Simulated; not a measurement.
Computed results, one entry a study.

```xyz
8
Lattice="2.563 0.000 0.000 -1.281 2.219 0.000 0.000 0.000 44.885" Properties=species:S:1:pos:R:3 subject="The H-BN-H chair bilayer (AA) between two gates" method="plane-wave DFT, PBEsol-D3(BJ), built-in PAW (and 2 further levels or steps)" program="unnamed code" settings_of_one_run="cutoff 420 eV, 36×36×1 k-mesh, smearing width 0.02585 eV, 2 layers, stack H-BN-H chair bilayer (AA), gates two, opposite, displacement field 0, distance from the layer to a gate 5 Å" cost="9 runs, 29 min in all on 2 threads of Arm Neoverse N1, shared host (the runs of this entry)" notes="The program’s warnings: xc potential rough in thin density." gap_with_uncharged_gates="none" electrostatic_distance_between_the_gates="7.50 Å" geometric_distance_between_the_gates="17.2 Å" gap_at_5p43_v_nm="none"
H     1.281    0.740   18.850
N     1.281    0.740   19.888
B     0.000    1.480   20.398
H     0.000    1.480   21.609
H     1.281    0.740   23.274
N     1.281    0.740   24.311
B     0.000    1.480   24.831
H     0.000    1.480   26.035
```

[Logs are printed without paths, hosts, clocks, repeated set-up lines and the standing remarks that a program may print on its own settings, such as how far it seeks lower states.]

[Hosts, paths, dates, database ids (printed as entryN), source tags and the programs' standing remarks are cut or masked in the printed files.]

[Maps of the electrostatic potential energy from the program leave out the sawtooth potential of an applied field or a dipole correction, so their vacuum need not be flat; planar profiles and work functions include it.]
